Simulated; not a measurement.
# What CuN3 (built on the sites of a database entry of Sb3Au) distorts into

Wanted: the energy along a soft mode of CuN3 (built on the sites of a database entry of Sb3Au) and the structure at the end.

Program: an electronic-structure code. Level of theory: DFT LDA, scalar-relativistic, plane waves, PAW. Results are calculated unless marked as measured.

The structure was built from a prototype and need not be the compound's stable phase.

### Step 1. The structure

The structure is cubic, space group Im-3m (No. 229). The conventional cell has a = 3.898 Å, b = 3.898 Å, c = 3.898 Å, α = 90.00°, β = 90.00°, γ = 90.00°. Nearest to N lie 2 Cu at 1.95 Å and 4 N at 1.95 Å. Nearest to Cu lie 6 N at 1.95 Å. Farther neighbours and most contacts between anions are not listed.

### Step 2. Response at finite wavevector

The cell comes from relaxations at this level that are not shown. Stability and thermal properties need the whole zone. Linear response on a 4×4×4 q mesh gives force constants as far as a supercell of that size would.

The input, input.yaml:

```yaml
crystal:
  lattice:
    - [-1.9490171051, 1.9490171051, 1.9490171051]
    - [1.9490171051, -1.9490171051, 1.9490171051]
    - [1.9490171051, 1.9490171051, -1.9490171051]
  atoms:
    - { symbol: "N", position: [0.0, 0.5, 0.5] }
    - { symbol: "N", position: [0.5, 0.0, 0.5] }
    - { symbol: "N", position: [0.5, 0.5, 0.0] }
    - { symbol: Cu, position: [0.0, 0.0, 0.0] }
kpoints:
  mp_grid: { grid: [16, 16, 16] }
hamiltonian:
  xc: lda
scf:
  occupations: { method: methfessel_paxton, width: 0.2 }
output:
  eigenvalues: true
phonons:
  method: dfpt
  qmesh: [4, 4, 4]
  temperatures: { t_max: 1000, t_step: 50 }
  qpath:
    path:
      - [[0.0, 0.0, 0.0], [0.5, -0.5, 0.5], [0.0, 0.0, 0.5], [0.0, 0.0, 0.0], [0.25, 0.25, 0.25], [0.5, -0.5, 0.5]]
      - [[0.25, 0.25, 0.25], [0.0, 0.0, 0.5]]
    npoints: 10
```

Run with:

```sh
$ dft run input.yaml --threads 8 --pin off --max-ram 14336MiB --backend cpu --events-out ev --progress --plain --runs-dir out
```

Numbers of over 12 decimals in the logs are rounded to 6 here.

The program printed:

```text
Engine: dft, x86_64-unknown-linux-gnu
Pseudopotentials: kind: paw
Pseudopotential: N, paw, valence charge 5, recommended cutoff 420 eV (normal), N.paw
Pseudopotential: Cu, paw, valence charge 19, recommended cutoff 420 eV (normal), Cu.paw
Functional definition: SPW92
  exchange = slater_x
  correlation = pw_c
Crystal: 4 atoms, lattice volume = 29.615 Å³
Basis set: ecut = 420 eV, 603 PW (Γ), exchange–correlation on 48×48×48 points (8 copies of the dense FFT grid, shifted against one another)
Bands: 21, of which v1, the nominal top of the filled ones, is band 17 counted from 1 (16 counted from 0)
Symmetry: 48 space group operations
k-points: 145 of 4096
Non-local potential: N, projectors of the file, l = 0: 2, l = 1: 2, l = 2: 1
Non-local potential: Cu, projectors of the file, l = 0: 3, l = 1: 2, l = 2: 3, l = 3: 1
PAW form: soft (Blöchl's): semilocal exchange-correlation on the pseudo side does not see the compensation charge
PAW frozen core: N, regenerated for the run's functional, and the local potential with it (the file was generated under x = pbe(κ = 0.804, μ = 0.219515), c = pbe(β = 0.066725))
PAW frozen core: Cu, regenerated for the run's functional, and the local potential with it (the file was generated under x = pbe(κ = 0.804, μ = 0.219515), c = pbe(β = 0.066725))
PAW one-centre angular grid: N, 110 points (default); XC on 64 Gauss nodes
PAW one-centre angular grid: Cu, 590 points (default); XC on 64 Gauss nodes
Initial density: superposition of atomic densities (neutral atoms: chi_scale 0, normalization atom), corrected by the library's trained network
Initial wavefunctions: pseudopotential atomic-orbital guess
Functional: x = slater, c = lda
SCF iter   1: F=—  HF=-7669.380858 eV  |F-HF|=—  |Δ(HF+E_count)|=         —  Δρ=2.99e-2  dr2=1.19e-1  ethr=1.77e-3  ⟨swp⟩=4.4  Hψ=11130  notcnv=0
preconditioner: auto → Kerker (q_TF=auto, 2.792 Å⁻¹)  [metal: Δε(μ)=0.018 eV  Ē_g=9.227 eV  σ=0.200 eV  W_gap=0.08  n_scr=12 (ndim 8)  ℏωp=34.8 eV  f_vac=0.000  D(μ)=1.60/eV (n_scr^D=12)]
SCF iter   2: F=—  HF=-7669.353854 eV  |F-HF|=—  |Δ(HF+E_count)|=   2.70e-2  S|Δr|=    0.00e0  Δρ=8.20e-3  dr2=9.99e-3  ethr=3.51e-4  ⟨swp⟩=2.2  Hψ=5831  notcnv=0  defer=2
SCF iter   3: F=—  HF=-7669.351547 eV  |F-HF|=—  |Δ(HF+E_count)|=   2.31e-3  S|Δr|=    0.00e0  Δρ=4.84e-3  dr2=3.41e-3  ethr=2.94e-5  ⟨swp⟩=1.0  Hψ=3043  notcnv=0  defer=2
SCF iter   4: F=—  HF=-7669.350390 eV  |F-HF|=—  |Δ(HF+E_count)|=   1.16e-3  S|Δr|=    0.00e0  Δρ=5.92e-4  dr2=5.94e-5  ethr=1.00e-5  ⟨swp⟩=2.2  Hψ=4672  notcnv=0  defer=2
SCF iter   5: F=—  HF=-7669.350443 eV  |F-HF|=—  |Δ(HF+E_count)|=   5.31e-5  S|Δr|=    0.00e0  Δρ=2.91e-4  dr2=1.65e-5  ethr=1.75e-7  ⟨swp⟩=2.2  Hψ=4772  notcnv=0  defer=2
SCF iter   6: F=—  HF=-7669.350438 eV  |F-HF|=—  |Δ(HF+E_count)|=   4.61e-6  S|Δr|=    0.00e0  Δρ=7.24e-5  dr2=8.50e-7  ethr=4.84e-8  ⟨swp⟩=2.3  Hψ=5001  notcnv=0  defer=2
SCF iter   7: F=—  HF=-7669.350441 eV  |F-HF|=—  |Δ(HF+E_count)|=   2.39e-6  S|Δr|=    0.00e0  Δρ=1.00e-5  dr2=2.25e-8  ethr=2.50e-9  ⟨swp⟩=2.0  Hψ=5293  notcnv=0  defer=2
SCF iter   8: F=—  HF=-7669.350441 eV  |F-HF|=—  |Δ(HF+E_count)|=  2.79e-10  S|Δr|=    0.00e0  Δρ=1.87e-6  dr2=4.32e-10  ethr=6.63e-11  ⟨swp⟩=2.6  Hψ=5586  notcnv=0  defer=2
SCF iter   9: F=-7669.350441 eV  HF=-7669.350441 eV  |F-HF|=0.00e0  |Δ(HF+E_count)|=  6.00e-11  S|Δr|=    0.00e0  Δρ=2.23e-7  dr2=5.98e-12  ethr=1.00e-12  ⟨swp⟩=4.2  Hψ=15099  notcnv=0
SCF 1 converged in 9 iterations: F = -7669.350441 eV  dr2 = 5.98e-12
  greatest PAW one-centre occupation: 1.000 electrons in one spin orbital (limit 2), on the Cu atom at site 3 (counted from 0), in its partial waves of l = 0
Initial density: read from a saved state, or passed on in memory by an earlier SCF of this step, an earlier step, the calling program or the single point that the run made first
iter 1 solved again at ethr=2.48e-8 eV; its pass at ethr=3.10e-3 eV (dr2=8.42e-6 eV) is discarded
SCF iter   1: F=—  HF=-7669.350441 eV  |F-HF|=—  |Δ(HF+E_count)|=         —  Δρ=4.80e-7  dr2=4.08e-11  ethr=2.48e-8  ⟨swp⟩=3.0  Hψ=20304  notcnv=0
eigensolver tolerance schedule: the retry pair's looser diagonalisation over-reported the residual by 206281.00 of it (diagonalisation noise at an unbounded share of the residual, at the tolerance the schedule requests for it); recorded, not acted on — ethr = c·dr2/N_el stays at c = 1.0e-1
preconditioner: auto → Kerker (q_TF=auto, 2.792 Å⁻¹)  [metal: Δε(μ)=0.012 eV  Ē_g=9.229 eV  σ=0.200 eV  W_gap=0.05  n_scr=12 (ndim 8)  ℏωp=34.8 eV  f_vac=0.000  D(μ)=1.45/eV (n_scr^D=12)]
SCF iter   2: F=—  HF=-7669.350441 eV  |F-HF|=—  |Δ(HF+E_count)|=   9.66e-8  S|Δr|=    0.00e0  Δρ=2.95e-7  dr2=1.47e-11  ethr=1.00e-12  ⟨swp⟩=3.0  Hψ=7050  notcnv=0
SCF iter   3: F=-7669.350441 eV  HF=-7669.350441 eV  |F-HF|=5.46e-12  |Δ(HF+E_count)|=  5.46e-12  S|Δr|=    0.00e0  Δρ=2.11e-7  dr2=7.85e-12  ethr=1.00e-12  ⟨swp⟩=2.5  Hψ=6918  notcnv=0
SCF 2 converged in 3 iterations: F = -7669.350441 eV  dr2 = 7.85e-12
phonons: the bands overlap, so this run is a metal and interpolates without the dipole-dipole term. If the crystal is really an insulator or semiconductor, its LO-TO splitting is missing
NSCF: frozen V_eff on 145 k-points
NSCF: frozen V_eff on 621 k-points
DFPT response loops at q = (0, 0, 0) (fractional): preconditioner auto → Kerker (q_TF=auto, 2.792 Å⁻¹) (partly filled bands, converged f_vac=0.000); β = 1.00, the filter's whole step (`scf.mixing.beta` (0.50) is not read by the response loops under this deck's `scf.mixing.preconditioner`; to damp them name `kerker` or `kerker_dos`, under which they read `scf.mixing.beta`, and type it under 1.00, their step now; both keys bind the ground state too); Broyden in place of MSR1
NSCF: frozen V_eff on 4352 k-points
DFPT response loops at q = (0, 0, 0.25) (fractional): mixed as the last ones told, above
NSCF: frozen V_eff on 2196 k-points
DFPT response loops at q = (0, 0, -0.5) (fractional): mixed as the last ones told, above
NSCF: frozen V_eff on 8192 k-points
DFPT response loops at q = (0, 0.25, 0.25) (fractional): mixed as the last ones told, above
NSCF: frozen V_eff on 2096 k-points
DFPT response loops at q = (0.25, 0.25, 0.25) (fractional): mixed as the last ones told, above
NSCF: frozen V_eff on 2320 k-points
DFPT response loops at q = (0.25, 0.25, -0.25) (fractional): mixed as the last ones told, above
NSCF: frozen V_eff on 4352 k-points
DFPT response loops at q = (0.25, -0.5, -0.5) (fractional): mixed as the last ones told, above
NSCF: frozen V_eff on 1242 k-points
DFPT response loops at q = (-0.5, -0.5, -0.5) (fractional): mixed as the last ones told, above
SCF converged after 9 iterations
Stability not checked: this state was not tested for a lower state beside it, because cold or Methfessel-Paxton smearing, or corrected tetrahedra, fill the levels in a way that the test cannot read (fill_not_monotonic; see scf.lower_state_search)
Free energy (F): -7669.350441 eV
Harris-Foulkes:  -7669.350441 eV  (|F-HF|=0.00e0)
Internal energy: -7669.352374 eV  (E = F + TS)
E sigma→0 (E₀):  -7669.350924 eV
Entropy (-TS):   0.001933 eV (0.483 meV/atom)
Fermi energy:    13.532853 eV
--- Per-component energies (eV) ---
  E_band       = -361.905468
  E_kinetic    = 671.675867
  E_local      = -4945.697957  (includes V_loc(G=0)·N_el)
  E_nonlocal   = 529.215317
  E_hartree    = 2105.297302
  E_xc         = -265.432884
  E_vxc        = -340.739078  (∫ρ·V_xc dr)
  E_paw        = -1932.138036  (= ΣΔE_a)
  E_vpaw       = -486.954915  (= ΣTr[D̂ρ^β])
  E_aug_tail   = 0.000605  (compensation charges beyond the density's cutoff)
  E_ewald      = -3832.962380
  E_core_change = 0.689792  (= ΣΔE_core)
  E_smearing   = 0.001933  (= −TS)
  E_closure    = 0.000000  (closes the sum)
  Σ components = -7669.350441   (vs F -7669.350441, Δ=0.00e0)
--- Band table (eV; the first three rows and the last of 145) ---
  k-point 0: bands = [... 13 lower, 10.4793, 10.4793, 10.4793, 10.8527, 10.8527, 18.4344, 18.4344, 18.4344]
  k-point 1: bands = [... 13 lower, 9.9060, 10.1071, 10.4674, 11.1187, 11.4823, 18.3097, 18.3200, 18.4380]
  k-point 2: bands = [... 13 lower, 9.7181, 9.7990, 10.4292, 11.4045, 12.3033, 17.9456, 17.9901, 18.4475]
  k-point 144: bands = [... 13 lower, 10.6203, 10.6203, 12.2639, 12.2639, 12.2639, 18.7322, 18.7322, 18.7322]
--- Phonons (Γ-DFPT): 3 representative perturbations + reference (Σ response iterations 9) ---
  ASR residual: 7.989e-5 → 0.000e0 eV/Å²; symmetrization residual: 1.274e-6 eV/Å²
  ASR residual per site (eV/Å²): 5.57e-5 5.57e-5 5.57e-5 7.99e-5
  Γ frequencies (cm⁻¹): -1166.60 -1166.60 -1166.60 0.00 0.00 0.00 398.99 398.99 398.99 635.88 635.88 635.88
--- Phonons (arbitrary-q DFPT): 8 irreducible q on the 4×4×4 mesh ---
  q = [0.0000, 0.0000, 0.0000] (star 1, of the zone-centre solve; hermiticity 6.62e-8, symmetrization 5.05e-14): -1166.60 -1166.60 -1166.60 -0.00 0.00 0.00 398.99 398.99 398.99 635.88 635.88 635.88
  q = [0.0000, 0.0000, 0.2500] (star 12, 7 solved perturbations in 13200 linear systems a pass and spin channel, the states on 2176 of 4096 k-point pairs; hermiticity 1.34e-7, symmetrization 1.59e-13): -1100.62 -514.07 -507.66 141.39 143.90 238.16 375.75 378.46 384.35 514.14 601.71 634.20
  q = [0.0000, 0.0000, -0.5000] (star 6, 7 solved perturbations in 6732 linear systems a pass and spin channel, the states on 1098 of 4096 k-point pairs; hermiticity 1.03e-7, symmetrization 4.61e-9): -1071.47 167.79 195.83 233.81 243.47 306.16 337.23 345.14 366.31 416.29 556.87 632.29
  q = [0.0000, 0.2500, 0.2500] (star 24, 7 solved perturbations in 24832 linear systems a pass and spin channel, the states on 4096 of 4096 k-point pairs; hermiticity 7.69e-8, symmetrization 6.63e-14): -519.83 -515.15 183.33 193.53 263.55 283.33 325.06 374.42 378.12 439.10 512.09 639.51
  q = [0.2500, 0.2500, 0.2500] (star 2, 3 solved perturbations in 2226 linear systems a pass and spin channel, the states on 1048 of 4096 k-point pairs; hermiticity 1.50e-8, symmetrization 4.81e-13): 200.42 200.42 200.42 207.12 207.12 207.12 396.94 396.94 396.94 402.43 402.43 634.13
  q = [0.2500, 0.2500, -0.2500] (star 6, 7 solved perturbations in 7096 linear systems a pass and spin channel, the states on 1160 of 4096 k-point pairs; hermiticity 1.12e-7, symmetrization 8.88e-14): -1114.59 -1114.59 180.02 180.02 260.54 262.60 306.31 360.02 360.02 469.46 630.55 630.55
  q = [0.2500, -0.5000, -0.5000] (star 12, 7 solved perturbations in 13200 linear systems a pass and spin channel, the states on 2176 of 4096 k-point pairs; hermiticity 1.54e-7, symmetrization 7.66e-8): -1082.73 -519.88 -507.42 224.85 239.97 240.25 329.24 334.35 361.98 508.45 586.64 629.99
  q = [-0.5000, -0.5000, -0.5000] (star 1, 3 solved perturbations in 1319 linear systems a pass and spin channel, the states on 621 of 4096 k-point pairs; hermiticity 9.14e-8, symmetrization 9.04e-9): -1080.51 -1080.51 -1080.51 214.99 214.99 214.99 335.16 335.16 335.16 629.65 629.65 629.65
  sum rule: each row above includes the acoustic sum rule's correction from the zone centre's row sums; it moved no ω² by more than (1.04 cm⁻¹)²
  mesh force constants: q→R imaginary residual 3.06e-18; ASR residual 7.989e-5 → 0.000e0 eV/Å²; symmetrization residual 2.132e-14 eV/Å²
  interpolated dispersion: 62 rows × 12 modes
  density of states and harmonic sums: on the 24×24×24 q-mesh, interpolated from the force constants of a 4×4×4 supercell (no non-analytic term)
  largest difference from the sums on the solved wave vectors: F 4.51e-2 eV, S 6.64e-5 and C_V 2.13e-5 eV/K
  zero-point energy: 0.221642 eV/cell   skipped modes (ω ≤ 0): 863, of them read as no rigid motion or as one in doubt: 860 (2.049e0 modes/cell left out, lowest -1166.60 cm⁻¹)   left out of the sums: 1.71e-1 of the cell's modes: C_V's classical limit lies that fraction below 3 k_B per atom; for a crystal, a wire or a layer, F and S can be off by more, and a phonons.interpolated_qmesh denser along its periods is the remedy for the sampling
```

Elapsed: 12 min, on 8 threads of Intel Xeon Platinum 8259CL at 2.50GHz (Skylake/Cascade Lake), shared host; peak memory 6.7 GiB; 84 min of CPU time.

This step gave:

| Quantity | Value |
| --- | --- |
| volume per atom | 7.404 Å³ |
| gap on the k-mesh | 0 eV |
| sum-rule residual before enforcement | 7.99e-5 eV/Å² |
| lowest frequency on the path | -1167 cm⁻¹ |
| point group | m-3m |
| highest frequency on the path or at a solved wavevector | 645.4 cm⁻¹ |
| highest optical mode at the zone centre (no LO-TO term) | 635.9 cm⁻¹ |
| lowest optical zone-centre mode | -1167 cm⁻¹ |
| lowest mode on the q mesh (acoustic modes at Γ apart) | -1167 cm⁻¹ |

Frequencies (cm⁻¹) solved at each irreducible wavevector; negative means imaginary. Frequencies by wavevector, by row:

| q in reciprocal lattice units | star | mode 1 | mode 2 | mode 3 | mode 4 | mode 10 | mode 11 | mode 12 |
| --- | --- | --- | --- | --- | --- | --- | --- | --- |
| 0 0 0 | 1 | -1167 | -1167 | -1167 | 0 | 635.9 | 635.9 | 635.9 |
| 0 0 0.25 | 12 | -1101 | -514.1 | -507.7 | 141.4 | 514.1 | 601.7 | 634.2 |
| 0 0 -0.5 | 6 | -1072 | 167.8 | 195.8 | 233.8 | 416.3 | 556.9 | 632.3 |
| 0 0.25 0.25 | 24 | -519.8 | -515.1 | 183.3 | 193.5 | 439.1 | 512.1 | 639.5 |
| 0.25 0.25 0.25 | 2 | 200.4 | 200.4 | 200.4 | 207.1 | 402.4 | 402.4 | 634.1 |
| 0.25 0.25 -0.25 | 6 | -1115 | -1115 | 180 | 180 | 469.5 | 630.5 | 630.5 |
| 0.25 -0.5 -0.5 | 12 | -1083 | -519.9 | -507.4 | 224.8 | 508.4 | 586.6 | 630 |
| -0.5 -0.5 -0.5 | 1 | -1080 | -1080 | -1080 | 215 | 629.6 | 629.6 | 629.6 |

Interpolated from a 4×4×4 q mesh. Phonon branches along the path, in cm⁻¹:

| point | branch 1 | branch 2 | branch 3 | branch 4 | branch 9 | branch 10 | branch 11 | branch 12 |
| --- | --- | --- | --- | --- | --- | --- | --- | --- |
| Γ | -1167 | -1167 | -1167 | 0 | 399 | 636 | 636 | 636 |
| halfway | -1115 | -1115 | 180 | 180 | 360 | 470 | 630 | 630 |
| H | -1080 | -1080 | -1080 | 215 | 335 | 630 | 630 | 630 |
| halfway | -1083 | -520 | -507 | 225 | 362 | 508 | 587 | 630 |
| N | -1072 | 168 | 196 | 234 | 366 | 416 | 557 | 632 |
| halfway | -1101 | -514 | -508 | 141 | 384 | 514 | 602 | 634 |
| Γ | -1167 | -1167 | -1167 | 0 | 399 | 636 | 636 | 636 |
| halfway | -500 | -500 | -494 | 169 | 383 | 514 | 514 | 645 |
| P | 200 | 200 | 200 | 207 | 397 | 402 | 402 | 634 |
| halfway | -515 | -515 | -503 | 227 | 362 | 509 | 509 | 634 |
| H | -1080 | -1080 | -1080 | 215 | 335 | 630 | 630 | 630 |
| jump to P | 200 | 200 | 200 | 207 | 397 | 402 | 402 | 634 |
| halfway | -511 | 167 | 181 | 204 | 394 | 409 | 473 | 639 |
| N | -1072 | 168 | 196 | 234 | 366 | 416 | 557 | 632 |

Symmetry leaves 8 wavevectors to solve. The lowest mode among them, the acoustic zeros apart, lies at Γ and is imaginary, 1166.6i cm⁻¹, so the energy falls along it.

### Step 3. The mode frozen in, largest atomic shift 0 Å

The mode followed lies at q = (0.25, 0.25, -0.25) with frequency 1114.6i cm⁻¹ and is 2-fold degenerate, one of the unstable modes though not the softest. At small amplitude the distorted cell has space group no. 51 by a symmetry search on the positions. The undistorted cell that holds it gives the zero of energy on the same k mesh.

System of this step: CuN3 (built on the sites of a database entry of Sb3Au). Symmetry: Im-3m, No. 229, cubic system. The conventional cell has a = 3.898 Å, b = 3.898 Å, c = 3.898 Å, α = 90.00°, β = 90.00°, γ = 90.00°. N has 2 Cu at 1.95 Å and 4 N at 1.95 Å nearest. N has 4 N at 1.95 Å and 2 Cu at 1.95 Å nearest. Cu has 6 N at 1.95 Å nearest. Farther neighbours and most contacts between anions are not listed.

The input, input.yaml:

```yaml
crystal:
  lattice:
    - [0.0, -3.8980342103, 0.0]
    - [-3.8980342103, 0.0, 0.0]
    - [0.0, 0.0, -7.7960684205]
  atoms:
    - { symbol: "N", position: [0.0, 0.5, 0.5] }
    - { symbol: "N", position: [0.0, 0.5, 0.0] }
    - { symbol: "N", position: [0.5, 0.0, 0.25] }
    - { symbol: "N", position: [0.5, 0.0, 0.75] }
    - { symbol: "N", position: [0.0, 0.5, 0.75] }
    - { symbol: "N", position: [0.0, 0.5, 0.25] }
    - { symbol: "N", position: [0.5, 0.0, 0.5] }
    - { symbol: "N", position: [0.5, 0.0, 0.0] }
    - { symbol: "N", position: [0.5, 0.5, 0.5] }
    - { symbol: "N", position: [0.5, 0.5, 0.0] }
    - { symbol: "N", position: [1.0, 1.0, 0.25] }
    - { symbol: "N", position: [1.0, 1.0, 0.75] }
    - { symbol: Cu, position: [0.5, 0.5, 0.75] }
    - { symbol: Cu, position: [0.5, 0.5, 0.25] }
    - { symbol: Cu, position: [1.0, 1.0, 0.5] }
    - { symbol: Cu, position: [1.0, 1.0, 1.0] }
kpoints:
  mp_grid: { grid: [10, 10, 6] }
hamiltonian:
  xc: lda
scf:
  occupations: { method: methfessel_paxton, width: 0.2 }
output:
  forces: true
  stress: true
  eigenvalues: true
```

The program printed:

```text
[...]
Crystal: 16 atoms, lattice volume = 118.459 Å³
Basis set: ecut = 420 eV, 2355 PW (Γ)
Bands: 84, of which v1, the nominal top of the filled ones, is band 68 counted from 1 (67 counted from 0)
Symmetry: 64 space group operations
[...]
k-points: 84 of 600
[...]
k-point 0: bands = [... 64 lower, 11.0053, 12.2649, 12.2666, 12.2666, 12.8887, 12.8887, 13.5036, 13.5036, ... 12 higher]
  k-point 1: bands = [... 64 lower, 11.4814, 11.7124, 12.2232, 12.2232, 12.4290, 12.6110, 13.2919, 13.4446, ... 12 higher]
  k-point 2: bands = [... 64 lower, 11.6362, 11.6716, 12.0959, 12.0959, 12.1646, 12.7613, 13.0787, 13.3125, ... 12 higher]
  k-point 83: bands = [... 64 lower, 13.5913, 13.5913, 13.5913, 13.5913, 14.0363, 14.0363, 14.0363, 14.0363, ... 12 higher]
[key lines of the parts left out:]
SCF converged after 8 iterations
Free energy (F): -30677.308640 eV
Fermi energy:    13.525765 eV
P = ⅓ Tr σ = -0.1643 GPa (-1.643 kbar)
```

It took 7.6 s on 8 threads; peak memory 1.2 GiB.

This step gave:

```yaml
pressure: -0.1643 GPa
energy_from_the_undistorted_cell: 0 meV/atom
```

The run ends at a pressure of -0.16 GPa.

(Continued in part 2 of 3.)

[Logs are printed without paths, hosts, clocks, repeated set-up lines and the standing remarks that a program may print on its own settings, such as how far it seeks lower states.]

[Hosts, paths, dates, database ids (printed as entryN), source tags and the programs' standing remarks are cut or masked in the printed files.]
